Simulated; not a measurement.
Computed results, one entry a study.

### Ag wire along [110], 23 atoms a period: bands along the axis

The cell holds 23 atoms: 23 Ag. Cell: a = 19.250 Å, b = 18.538 Å, c = 2.876 Å, α = 90.0°, β = 90.0°, γ = 90.0°. Vacuum lies along a and b. The structure's axis is c.

| Item | Value |
| --- | --- |
| method | DFT PBE, plane waves, PAW; relaxation of a wire's period; PAW set soft_1 (and 1 further level or step) |
| program | unnamed code |
| settings of one run | cutoff 420 eV, 1×1×28 k-mesh, Fermi-Dirac occupations, smearing width 0.05 eV, PAW set soft 1 |
| cost | 2 runs, 17 s in all on 1 × NVIDIA GB200 with 16 threads of Arm Neoverse V2, shared host (the runs of this entry) |
| notes | Values taken over the cell’s volume include its vacuum. The program’s warnings: band table not solved further. |
| cell length, PBE | 2.876 Å |
| ballistic conductance by band crossings, a lower bound, PBE | 17 G₀ |

Under PBE the cell's length is 2.88 Å, and the bands cross the Fermi level 17 times between Γ and Z, which gives a perfect wire at least 17 G₀ (opposite crossings within one step of the path cancel in such a count).

## Ir wire along [100], 45 atoms a period: bands along the axis

The cell holds 45 atoms: 45 Ir. Cell: a = 18.410 Å, b = 18.410 Å, c = 3.821 Å, α = 90.0°, β = 90.0°, γ = 90.0°. Vacuum lies along a and b. The structure's axis is c.

- method: DFT PBE, plane waves, PAW; relaxation of a wire's period; PAW set soft_1 (and 1 further level or step)
- program: unnamed code
- settings of one run: cutoff 420 eV, 1×1×21 k-mesh, Fermi-Dirac occupations, smearing width 0.05 eV, PAW set soft 1
- cost: 2 runs, 29 s in all on 1 × NVIDIA GB200 with 16 threads of Arm Neoverse V2, shared host (the runs of this entry)
- notes: Values taken over the cell’s volume include its vacuum. The program’s warnings: band table not solved further. Spin-orbit coupling is left out. Spin-orbit coupling is left out, which matters for the bands of heavy atoms.
- cell length, PBE: 3.821 Å
- ballistic conductance by band crossings, a lower bound, PBE: 24 G₀

Under PBE the cell's length is 3.82 Å, and the bands cross the Fermi level 24 times between Γ and Z, which gives a perfect wire at least 24 G₀ (opposite crossings within one step of the path cancel in such a count). No spin was allowed, though thin wires with open d shells can turn magnetic.

**Pt wire along [110], 37 atoms a period: bands along the axis**

The cell holds 37 atoms: 37 Pt. Its edges and angles: a = 22.680 Å, b = 20.836 Å, c = 2.717 Å, α = 90.0°, β = 90.0°, γ = 90.0°. Vacuum lies along a and b. The structure's axis is c.

| Item | Value |
| --- | --- |
| method | DFT PBE, plane waves, PAW; relaxation of a wire's period; PAW set soft_1 (and 1 further level or step) |
| program | unnamed code |
| settings of one run | cutoff 420 eV, 1×1×29 k-mesh, Fermi-Dirac occupations, smearing width 0.05 eV, PAW set soft 1 |
| cost | 2 runs, 36 s in all on 1 × NVIDIA GB200 with 16 threads of Arm Neoverse V2, shared host (the runs of this entry) |
| notes | Values taken over the cell’s volume include its vacuum. The program’s warnings: band table not solved further. Spin-orbit coupling is left out. Spin-orbit coupling is left out, which matters for the bands of heavy atoms. |
| cell length, PBE | 2.717 Å |
| ballistic conductance by band crossings, a lower bound, PBE | 39 G₀ |

Under PBE the cell's length is 2.72 Å, and the bands cross the Fermi level 39 times between Γ and Z, which gives a perfect wire at least 39 G₀ (opposite crossings within one step of the path cancel in such a count). No spin was allowed, though thin wires with open d shells can turn magnetic.

## Ag wire along [100], 37 atoms a period: bands along the axis

The cell holds 37 atoms: 37 Ag. Cell: a = 19.250 Å, b = 19.250 Å, c = 4.024 Å, α = 90.0°, β = 90.0°, γ = 90.0°. Vacuum lies along a and b. The structure's axis is c.

| Property | Result |
| --- | --- |
| method | DFT PBE, plane waves, PAW; relaxation of a wire's period; PAW set soft_1 (and 1 further level or step) |
| program | unnamed code |
| settings of one run | cutoff 420 eV, 1×1×20 k-mesh, Fermi-Dirac occupations, smearing width 0.05 eV, PAW set soft 1 |
| cost | 2 runs, 48 s in all on 1 × NVIDIA GB200 with 16 threads of Arm Neoverse V2, shared host (the runs of this entry) |
| notes | Values taken over the cell’s volume include its vacuum. The program’s warnings: band table not solved further. |
| cell length, PBE | 4.024 Å |
| ballistic conductance by band crossings, a lower bound, PBE | 10 G₀ |

Under PBE the cell's length is 4.02 Å, and the bands cross the Fermi level 10 times between Γ and Z, which gives a perfect wire at least 10 G₀ (opposite crossings within one step of the path cancel in such a count).

### Rh wire along [110], 37 atoms a period: bands along the axis

The cell holds 37 atoms: 37 Rh. Its edges and angles: a = 22.120 Å, b = 20.341 Å, c = 2.677 Å, α = 90.0°, β = 90.0°, γ = 90.0°. Vacuum lies along a and b. The structure's axis is c.

| Property | Result |
| --- | --- |
| method | DFT PBE, plane waves, PAW; relaxation of a wire's period; PAW set soft_1 (and 1 further level or step) |
| program | unnamed code |
| settings of one run | cutoff 420 eV, 1×1×30 k-mesh, Fermi-Dirac occupations, smearing width 0.05 eV, PAW set soft 1 |
| cost | 2 runs, 35 s in all on 1 × NVIDIA GB200 with 16 threads of Arm Neoverse V2, shared host (the runs of this entry) |
| notes | Values taken over the cell’s volume include its vacuum. The program’s warnings: band table not solved further. |
| cell length, PBE | 2.677 Å |
| ballistic conductance by band crossings, a lower bound, PBE | 38 G₀ |

Under PBE the cell's length is 2.68 Å, and the bands cross the Fermi level 38 times between Γ and Z, which gives a perfect wire at least 38 G₀ (opposite crossings within one step of the path cancel in such a count). No spin was allowed, though thin wires with open d shells can turn magnetic.

[Hosts, paths, dates, database ids (printed as entryN), source tags and the programs' standing remarks are cut or masked in the printed files.]
